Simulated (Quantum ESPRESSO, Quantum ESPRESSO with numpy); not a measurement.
# Strain and the band edges of InGaP2 (invented, CuAu-ordered zincblende type), part 2 of 2

What does a small strain do to the gap and valleys of InGaP2 (invented, CuAu-ordered zincblende type)? The cell was relaxed beforehand at this level; its volume lies 7.0 % over that of the starting entry.

Quantum ESPRESSO 7.5; DFT PBE, scalar-relativistic, plane waves, GBRV ultrasoft pseudopotentials.

So far. Step 2 (Ground state): At this level the gap is 0.80 eV on the k-mesh of the self-consistent run, which can miss the band edges. Step 3 (Curvature at the band edges): The refined gap is 0.801 eV, within a few meV of the value on the ground-state mesh.

### Step 9. Strained cell: along x, +1 %

Contents of bands.in:

```
 &control
  verbosity = 'high'
    calculation='bands',
    prefix='x',
    outdir='./tmp',
    pseudo_dir='./pseudo',
 /
 &system
  nbnd = 29
    ibrav=0,
    nat=4,
    ntyp=3,
    ecutwfc=45.0,
    ecutrho=270.0,
    occupations='fixed',
 /
 &electrons
  diago_full_acc = .true.
  diago_thr_init = 1.0d-9
    conv_thr=1.0d-10,
    mixing_beta=0.7,
    electron_maxstep=100,
 /
 ATOMIC_SPECIES
 Ga     69.7230  Ga.upf
 In    114.8180  In.upf
 P      30.9738  P.upf
CELL_PARAMETERS angstrom
     4.072505440    0.000000000    0.000000000
     0.000000000    4.032183604    0.000000000
     0.000000000    0.000000000    5.741520755
ATOMIC_POSITIONS crystal
 Ga     0.000000000   0.000000000  -0.000566509
 In     0.500000000   0.500000000   0.499153995
 P      0.000000000   0.500000000   0.230000672
 P      0.500000000   0.000000000   0.771411842
K_POINTS crystal
 4
   0.000000000  0.000000000  0.000000000 1
   0.000000000  0.500000000  0.500000000 1
   0.500000000  0.000000000  0.500000000 1
   0.000000000  0.000000000  0.000000000 1
```

Run with:

```sh
> OMP_NUM_THREADS=1 mpirun -n 4 pw.x -nk 4 -in bands.in > bands.out
```

Output:

```text
[banner, memory and clock lines left out]
Program PWSCF v.7.5

     Atomic positions and unit cell read from directory:
     ./tmp/x.save/

     Message from routine setup:
     using ibrav=0 with symmetry is DISCOURAGED, use correct ibrav instead

     G-vector sticks info

     bravais-lattice index     =            0
     lattice parameter (alat)  =       7.6959  a.u.
     unit-cell volume          =     636.2467 (a.u.)^3
     number of atoms/cell      =            4
     number of atomic types    =            3
     number of electrons       =        42.00
[...]
10.8184  10.8949  10.9253  15.2019  16.0727

          k = 0.0000 0.5050 0.3547 (  3240 PWs)   bands (ev):

[...]
11.5582  11.6399  11.9229  14.2760  14.5873

          k = 0.5000 0.0000 0.3547 (  3244 PWs)   bands (ev):

[...]
11.6275  11.7160  11.9469  14.3033  14.5938

          k = 0.0000 0.0000 0.0000 (  3271 PWs)   bands (ev):

[...]
-7.3406  -7.1972  -7.1961  -7.1299  -7.1042  -4.8775  -2.3661   0.7888
     4.3692   4.4686   6.7444   6.8587   6.9239   7.6367   8.6781   8.9614
    10.8184  10.8949  10.9253  15.2019  16.0727

     XML data file, pseudopotentials, collected wavefunctions
```

The job ended after 3.7 s (4 MPI ranks of Arm Neoverse V1, shared host; peak memory 0.14 GiB).

From the highest filled level of the list; bands 1 to 21 are filled. Levels at the listed points:

| k1 | k2 | k3 | band 19 (eV) | band 20 (eV) | band 21 (eV) | band 22 (eV) | band 23 (eV) | band 24 (eV) |
| --- | --- | --- | --- | --- | --- | --- | --- | --- |
| 0 | 0 | 0 | -0.1795 | -0.0653 | 0 | 0.7127 | 1.754 | 2.038 |
| 0 | 0.5 | 0.5 | -1.073 | -1.038 | -0.7807 | 1.04 | 1.564 | 4.349 |
| 0.5 | 0 | 0.5 | -1.062 | -1.022 | -0.6987 | 1.139 | 1.634 | 4.367 |
| 0 | 0 | 0 | -0.1795 | -0.0653 | 0 | 0.7127 | 1.754 | 2.038 |

### Step 10. Ground state of the strained cell: along x, -1 %

The same strain reversed: the difference of the two runs gives the linear term.

The cell differs from the one that the last finished run ended in (a 4.073 → 3.992 Å).

Contents of relax.in:

```
 &control
    calculation='relax',
    prefix='x',
    outdir='./tmp',
    pseudo_dir='./pseudo',
    tprnfor=.true.,
    tstress=.true.,
    forc_conv_thr=1.5d-04,
    etot_conv_thr=1.0d-06,
    nstep=40,
 /
 &system
    ibrav=0,
    nat=4,
    ntyp=3,
    ecutwfc=45.0,
    ecutrho=270.0,
    occupations='fixed',
    nbnd=23,
 /
 &electrons
    conv_thr=1.0d-10,
    mixing_beta=0.7,
    electron_maxstep=100,
 /
 &ions
 /
ATOMIC_SPECIES
 Ga     69.7230  Ga.upf
 In    114.8180  In.upf
 P      30.9738  P.upf
CELL_PARAMETERS angstrom
     3.991861768    0.000000000    0.000000000
     0.000000000    4.032183604    0.000000000
     0.000000000    0.000000000    5.741520755
ATOMIC_POSITIONS crystal
 Ga     0.000000000   0.000000000   0.000000000
 In     0.500000000   0.500000000   0.500000000
 P      0.000000000   0.500000000   0.229195085
 P      0.500000000   0.000000000   0.770804915
K_POINTS automatic
 6 6 4 0 0 0
```

Run with:

```sh
> OMP_NUM_THREADS=1 mpirun -n 4 pw.x -nk 4 -in relax.in > relax.out
```

Output:

```text
[banner, memory and clock lines left out]
Program PWSCF v.7.5

     Message from routine setup:
     using ibrav=0 with symmetry is DISCOURAGED, use correct ibrav instead

     G-vector sticks info

     bravais-lattice index     =            0
     lattice parameter (alat)  =       7.5435  a.u.
     unit-cell volume          =     623.6477 (a.u.)^3
     number of atoms/cell      =            4
     number of atomic types    =            3
     number of electrons       =        42.00
[...]
bfgs converged in   5 scf cycles and   4 bfgs steps
     (criteria: energy <  1.0E-06 Ry, force <  1.5E-04 Ry/Bohr)

     End of BFGS Geometry Optimization

     Final energy             =    -579.9457568004 Ry

     File ./tmp/x.bfgs deleted, as requested
Begin final coordinates

ATOMIC_POSITIONS (crystal)
[...]
P                0.0000000000        0.5000000000        0.2283370182
P                0.5000000000        0.0000000000        0.7701614582
End final coordinates

     XML data file, charge density, pseudopotentials, collected wavefunctions
[key lines of the parts left out:]
!    total energy              =    -579.94575680 Ry
convergence has been achieved in   4 iterations
```

Elapsed: 1.7 min, on 4 MPI ranks; peak memory 0.14 GiB.

Relaxation path:

```
step  energy less that of the first step (eV)  largest force (eV/Å)
   1                                   0.0000                0.0882
   2                                  -0.0004                0.0568
   3                                  -0.0006                0.0223
   4                                  -0.0007                0.0013
   5                                  -0.0007                0.0009
```

Final coordinates:

```
CELL_PARAMETERS angstrom
3.99186 0.00000 0.00000
0.00000 4.03218 0.00000
0.00000 0.00000 5.74152
ATOMIC_POSITIONS crystal
Ga 0.00000 0.00000 0.00061
In 0.50000 0.50000 0.50089
P 0.00000 0.50000 0.22834
P 0.50000 0.00000 0.77016
```

From the first step to the last the energy fell by 0.001 eV, and the largest move was 0.005 Å (In2).

### Step 11. Strained cell: along x, -1 %

Changes to bands.in since step 9:

```diff
@@ -28,3 +28,3 @@
 CELL_PARAMETERS angstrom
-     4.072505440    0.000000000    0.000000000
+     3.991861768    0.000000000    0.000000000
      0.000000000    4.032183604    0.000000000
@@ -32,6 +32,6 @@
 ATOMIC_POSITIONS crystal
- Ga     0.000000000   0.000000000  -0.000566509
- In     0.500000000   0.500000000   0.499153995
- P      0.000000000   0.500000000   0.230000672
- P      0.500000000   0.000000000   0.771411842
+ Ga     0.000000000   0.000000000   0.000614641
+ In     0.500000000   0.500000000   0.500886883
+ P      0.000000000   0.500000000   0.228337018
+ P      0.500000000   0.000000000   0.770161458
 K_POINTS crystal
```

Run with:

```sh
> OMP_NUM_THREADS=1 mpirun -n 4 pw.x -nk 4 -in bands.in > bands.out
```

Output:

```text
[banner, memory and clock lines left out]
Program PWSCF v.7.5

     Atomic positions and unit cell read from directory:
     ./tmp/x.save/

     Message from routine setup:
     using ibrav=0 with symmetry is DISCOURAGED, use correct ibrav instead

     G-vector sticks info

     bravais-lattice index     =            0
     lattice parameter (alat)  =       7.5435  a.u.
     unit-cell volume          =     623.6477 (a.u.)^3
     number of atoms/cell      =            4
     number of atomic types    =            3
     number of electrons       =        42.00
[...]
11.0633  11.1615  11.1740  15.5453  16.2943

          k = 0.0000 0.4950 0.3476 (  3152 PWs)   bands (ev):

[...]
11.9120  12.0085  12.1946  14.5974  14.9037

          k = 0.5000 0.0000 0.3476 (  3164 PWs)   bands (ev):

[...]
11.8419  11.9300  12.1613  14.5647  14.8886

          k = 0.0000 0.0000 0.0000 (  3195 PWs)   bands (ev):

[...]
-7.1335  -6.9803  -6.9796  -6.9108  -6.8829  -4.7643  -2.1892   0.9128
     4.5889   4.6943   6.9609   7.1253   7.1967   8.0135   8.9349   9.2663
    11.0633  11.1615  11.1740  15.5453  16.2943

     XML data file, pseudopotentials, collected wavefunctions
```

Run time: 3.3 s. Hardware: 4 MPI ranks; peak memory 0.14 GiB.

From the highest filled level of the list; bands 1 to 21 are filled. Levels at the listed points:

| k1 | k2 | k3 | band 19 (eV) | band 20 (eV) | band 21 (eV) | band 22 (eV) | band 23 (eV) | band 24 (eV) |
| --- | --- | --- | --- | --- | --- | --- | --- | --- |
| 0 | 0 | 0 | -0.2359 | -0.0715 | 0 | 0.8168 | 1.738 | 2.07 |
| 0 | 0.5 | 0.5 | -1.146 | -1.108 | -0.7008 | 1.175 | 1.654 | 4.297 |
| 0.5 | 0 | 0.5 | -1.154 | -1.121 | -0.7873 | 1.074 | 1.585 | 4.271 |
| 0 | 0 | 0 | -0.2359 | -0.0715 | 0 | 0.8168 | 1.738 | 2.07 |

### Step 12. Ground state of the strained cell: along z, +1 %

A stretch along z gives the potentials and stresses for that axis.

The cell differs from the one that the last finished run ended in (a 3.992 → 4.032 Å, c 5.742 → 5.799 Å).

Changes to relax.in since step 10:

```diff
@@ -32,5 +32,5 @@
 CELL_PARAMETERS angstrom
-     3.991861768    0.000000000    0.000000000
+     4.032183604    0.000000000    0.000000000
      0.000000000    4.032183604    0.000000000
-     0.000000000    0.000000000    5.741520755
+     0.000000000    0.000000000    5.798935963
 ATOMIC_POSITIONS crystal
```

Run with:

```sh
> OMP_NUM_THREADS=1 mpirun -n 4 pw.x -nk 4 -in relax.in > relax.out
```

Output:

```text
[banner, memory and clock lines left out]
Program PWSCF v.7.5

     Message from routine setup:
     using ibrav=0 with symmetry is DISCOURAGED, use correct ibrav instead

     G-vector sticks info

     bravais-lattice index     =            0
     lattice parameter (alat)  =       7.6197  a.u.
     unit-cell volume          =     636.2467 (a.u.)^3
     number of atoms/cell      =            4
     number of atomic types    =            3
     number of electrons       =        42.00
[...]
bfgs converged in   4 scf cycles and   3 bfgs steps
     (criteria: energy <  1.0E-06 Ry, force <  1.5E-04 Ry/Bohr)

     End of BFGS Geometry Optimization

     Final energy             =    -579.9463347354 Ry

     File ./tmp/x.bfgs deleted, as requested
Begin final coordinates

ATOMIC_POSITIONS (crystal)
[...]
P                0.0000000000        0.5000000000        0.2293588129
P                0.5000000000        0.0000000000        0.7706411871
End final coordinates

     XML data file, charge density, pseudopotentials, collected wavefunctions
[key lines of the parts left out:]
!    total energy              =    -579.94633474 Ry
convergence has been achieved in   6 iterations
```

The job ended after 59 s (4 MPI ranks; peak memory 0.14 GiB).

### Step 13. Strained cell: along z, +1 %

Changes to bands.in since step 11:

```diff
@@ -28,10 +28,10 @@
 CELL_PARAMETERS angstrom
-     3.991861768    0.000000000    0.000000000
+     4.032183604    0.000000000    0.000000000
      0.000000000    4.032183604    0.000000000
-     0.000000000    0.000000000    5.741520755
+     0.000000000    0.000000000    5.798935963
 ATOMIC_POSITIONS crystal
- Ga     0.000000000   0.000000000   0.000614641
- In     0.500000000   0.500000000   0.500886883
- P      0.000000000   0.500000000   0.228337018
- P      0.500000000   0.000000000   0.770161458
+ Ga     0.000000000   0.000000000   0.000000000
+ In     0.500000000   0.500000000   0.500000000
+ P      0.000000000   0.500000000   0.229358813
+ P      0.500000000   0.000000000   0.770641187
 K_POINTS crystal
```

Run with:

```sh
> OMP_NUM_THREADS=1 mpirun -n 4 pw.x -nk 4 -in bands.in > bands.out
```

Output:

```text
[banner, memory and clock lines left out]
Program PWSCF v.7.5

     Atomic positions and unit cell read from directory:
     ./tmp/x.save/

     Message from routine setup:
     using ibrav=0 with symmetry is DISCOURAGED, use correct ibrav instead

     G-vector sticks info

     bravais-lattice index     =            0
     lattice parameter (alat)  =       7.6197  a.u.
     unit-cell volume          =     636.2467 (a.u.)^3
     number of atoms/cell      =            4
     number of atomic types    =            3
     number of electrons       =        42.00
[...]
10.8637  10.8637  10.9142  15.2073  15.9480

          k = 0.0000 0.5000 0.3477 (  3240 PWs)   bands (ev):

[...]
11.6355  11.7368  11.9091  14.2921  14.5984

          k = 0.5000 0.0000 0.3477 (  3240 PWs)   bands (ev):

[...]
11.6355  11.7368  11.9091  14.2921  14.5984

          k = 0.0000 0.0000 0.0000 (  3259 PWs)   bands (ev):

[...]
-7.3471  -7.1996  -7.1996  -7.1334  -7.1110  -4.8765  -2.4012   0.7293
     4.4779   4.4779   6.7047   6.9161   6.9161   7.6452   8.7417   9.0241
    10.8637  10.8637  10.9142  15.2073  15.9480

     XML data file, pseudopotentials, collected wavefunctions
```

Run time: 3.1 s. Hardware: 4 MPI ranks; peak memory 0.14 GiB.

From the highest filled level of the list; bands 1 to 21 are filled. Levels at the listed points:

| k1 | k2 | k3 | band 19 (eV) | band 20 (eV) | band 21 (eV) | band 22 (eV) | band 23 (eV) | band 24 (eV) |
| --- | --- | --- | --- | --- | --- | --- | --- | --- |
| 0 | 0 | 0 | -0.2114 | 0 | 0 | 0.729 | 1.825 | 2.108 |
| 0 | 0.5 | 0.5 | -1.109 | -1.075 | -0.6802 | 1.109 | 1.585 | 4.301 |
| 0.5 | 0 | 0.5 | -1.109 | -1.075 | -0.6802 | 1.109 | 1.585 | 4.301 |
| 0 | 0 | 0 | -0.2114 | 0 | 0 | 0.729 | 1.825 | 2.108 |

### Step 14. Ground state of the strained cell: along z, -1 %

The same strain reversed: the difference of the two runs gives the linear term.

The cell differs from the one that the last finished run ended in (c 5.799 → 5.684 Å).

Changes to relax.in since step 12:

```diff
@@ -34,3 +34,3 @@
      0.000000000    4.032183604    0.000000000
-     0.000000000    0.000000000    5.798935963
+     0.000000000    0.000000000    5.684105547
 ATOMIC_POSITIONS crystal
```

Run with:

```sh
> OMP_NUM_THREADS=1 mpirun -n 4 pw.x -nk 4 -in relax.in > relax.out
```

Output:

```text
[banner, memory and clock lines left out]
Program PWSCF v.7.5

     Message from routine setup:
     using ibrav=0 with symmetry is DISCOURAGED, use correct ibrav instead

     G-vector sticks info

     bravais-lattice index     =            0
     lattice parameter (alat)  =       7.6197  a.u.
     unit-cell volume          =     623.6477 (a.u.)^3
     number of atoms/cell      =            4
     number of atomic types    =            3
     number of electrons       =        42.00
[...]
bfgs converged in   4 scf cycles and   3 bfgs steps
     (criteria: energy <  1.0E-06 Ry, force <  1.5E-04 Ry/Bohr)

     End of BFGS Geometry Optimization

     Final energy             =    -579.9457957381 Ry

     File ./tmp/x.bfgs deleted, as requested
Begin final coordinates

ATOMIC_POSITIONS (crystal)
[...]
P                0.0000000000        0.5000000000        0.2290005418
P                0.5000000000        0.0000000000        0.7709994582
End final coordinates

     XML data file, charge density, pseudopotentials, collected wavefunctions
[key lines of the parts left out:]
!    total energy              =    -579.94579574 Ry
convergence has been achieved in   7 iterations
```

It took 64 s on 4 MPI ranks; peak memory 0.14 GiB.

### Step 15. Strained cell: along z, -1 %

Changes to bands.in since step 13:

```diff
@@ -30,3 +30,3 @@
      0.000000000    4.032183604    0.000000000
-     0.000000000    0.000000000    5.798935963
+     0.000000000    0.000000000    5.684105547
 ATOMIC_POSITIONS crystal
@@ -34,4 +34,4 @@
  In     0.500000000   0.500000000   0.500000000
- P      0.000000000   0.500000000   0.229358813
- P      0.500000000   0.000000000   0.770641187
+ P      0.000000000   0.500000000   0.229000542
+ P      0.500000000   0.000000000   0.770999458
 K_POINTS crystal
```

Run with:

```sh
> OMP_NUM_THREADS=1 mpirun -n 4 pw.x -nk 4 -in bands.in > bands.out
```

Output:

```text
[banner, memory and clock lines left out]
Program PWSCF v.7.5

     Atomic positions and unit cell read from directory:
     ./tmp/x.save/

     Message from routine setup:
     using ibrav=0 with symmetry is DISCOURAGED, use correct ibrav instead

     G-vector sticks info

     bravais-lattice index     =            0
     lattice parameter (alat)  =       7.6197  a.u.
     unit-cell volume          =     623.6477 (a.u.)^3
     number of atoms/cell      =            4
     number of atomic types    =            3
     number of electrons       =        42.00
[...]
11.1265  11.1265  11.1375  15.5368  16.4209

          k = 0.0000 0.5000 0.3547 (  3136 PWs)   bands (ev):

[...]
11.8322  11.9073  12.2074  14.5808  14.8931

          k = 0.5000 0.0000 0.3547 (  3136 PWs)   bands (ev):

[...]
11.8322  11.9073  12.2074  14.5808  14.8931

          k = 0.0000 0.0000 0.0000 (  3203 PWs)   bands (ev):

[...]
-7.1271  -6.9769  -6.9769  -6.9070  -6.8763  -4.7651  -2.1518   0.9748
     4.5802   4.5802   7.0019   7.1352   7.1352   8.0054   8.9007   9.1742
    11.1265  11.1265  11.1375  15.5368  16.4209

     XML data file, pseudopotentials, collected wavefunctions
```

The job ended after 3.7 s (4 MPI ranks; peak memory 0.14 GiB; 13 s of CPU time).

From the highest filled level of the list; bands 1 to 21 are filled. Levels at the listed points:

| k1 | k2 | k3 | band 19 (eV) | band 20 (eV) | band 21 (eV) | band 22 (eV) | band 23 (eV) | band 24 (eV) |
| --- | --- | --- | --- | --- | --- | --- | --- | --- |
| 0 | 0 | 0 | -0.1333 | 0 | 0 | 0.8702 | 1.766 | 2.039 |
| 0 | 0.5 | 0.5 | -1.039 | -0.9978 | -0.7361 | 1.171 | 1.702 | 4.415 |
| 0.5 | 0 | 0.5 | -1.039 | -0.9978 | -0.7361 | 1.171 | 1.702 | 4.415 |
| 0 | 0 | 0 | -0.1333 | 0 | 0 | 0.8702 | 1.766 | 2.039 |

### Step 16. Deformation potentials

Levels of different cells share no zero. Differences between bands need none; single edges are taken against the potential at the nuclei and a deep semicore band.

This step: DFT PBE, scalar-relativistic, plane waves, GBRV ultrasoft pseudopotentials (Quantum ESPRESSO with numpy post-processing).

Numbers from this step:

- modulus for uniform scaling (Voigt): 69.4 GPa
- conduction volume potential: -6.919 eV, from the deepest semicore band
- valence volume potential: -0.995 eV, from the deepest semicore band
- longitudinal constants: 128.4, 128.4, 106.6 GPa, along x, y and z of the run's Cartesian frame, ions relaxed
- effective acoustic potentials: 6.91, 2.66 eV, electrons and holes, as the scattering model takes them: the volume part, with a shear part where a uniaxial potential or b and d were obtained; below cubic symmetry the r.m.s. over the strain directions that were run, each counted once
- bulk modulus: 69.3 GPa
- volume deformation potential of the gap: -5.925 eV, dE_gap/dlnV
- pressure coefficient of the gap: 85.1 meV/GPa

Central differences at +-0.01; hydro per unit volume strain; mean over a degenerate set; potential at the nuclei: smooth potential under a Gaussian of 0.2 Å, mean over atoms; neither reference gives absolute potentials. Deformation, by row:

```csv
strain,band,point,kx (Å⁻¹),ky (Å⁻¹),kz (Å⁻¹),"dE/d(strain), from the electrostatic potential at the nuclei (eV)",the same from the deepest semicore band (eV),lowest branch less the mean (eV),highest branch less the mean (eV)
hydro,conduction,Γ,0,0,0,-6.499,-6.919,-,-
hydro,conduction,R,0,-0.779,-0.547,-2.891,-3.311,-,-
hydro,valence,Γ,0,0,0,-0.575,-0.995,0,0
xx,conduction,Γ,0,0,0,-6.753,-6.911,-,-
xx,conduction,R,0,-0.779,-0.547,-8.302,-8.46,-,-
xx,conduction,R,-0.779,0,-0.547,1.667,1.509,-,-
xx,valence,Γ,0,0,0,-1.394,-1.552,-3.419,3.419
zz,conduction,Γ,0,0,0,-5.977,-6.909,-,-
zz,conduction,R,0,-0.779,-0.547,-2.003,-2.935,-,-
zz,valence,Γ,0,0,0,1.083,0.151,0,0
```

One per cent more volume, by uniform scaling, moves the gap of 0.80 eV by -59 meV.

### Step 17. Results

- modulus for uniform scaling (Voigt): 69.4 GPa
- conduction volume potential: -6.919 eV, from the deepest semicore band
- valence volume potential: -0.995 eV, from the deepest semicore band
- longitudinal constants: 128.4, 128.4, 106.6 GPa, along x, y and z of the run's Cartesian frame, ions relaxed
- effective acoustic potentials: 6.91, 2.66 eV, electrons and holes, as the scattering model takes them: the volume part, with a shear part where a uniaxial potential or b and d were obtained; below cubic symmetry the r.m.s. over the strain directions that were run, each counted once
- bulk modulus: 69.3 GPa
- volume deformation potential of the gap: -5.925 eV, dE_gap/dlnV
- pressure coefficient of the gap: 85.1 meV/GPa

What this shows: The gap changes by -5.92 eV per unit of uniform volume strain, and by 85 meV per GPa of hydrostatic pressure. Uniform shrinking of the cell opens the gap. Differences between bands need no reference. Shifts of a single edge depend on the reference, and neither one used here is absolute. Spin–orbit coupling is left out, which can shift and split bands of the heavier elements. The structure was built on a prototype and is not known to exist; its stability against other structures was not tested.

[Launcher and loader lines and one remark on files are left out of these logs.]

[Logs are printed without paths, hosts, clocks, repeated set-up lines and the standing remarks that a program may print on its own settings, such as how far it seeks lower states.]

[Hosts, paths, dates, database ids (printed as entryN), source tags and the programs' standing remarks are cut or masked in the printed files.]
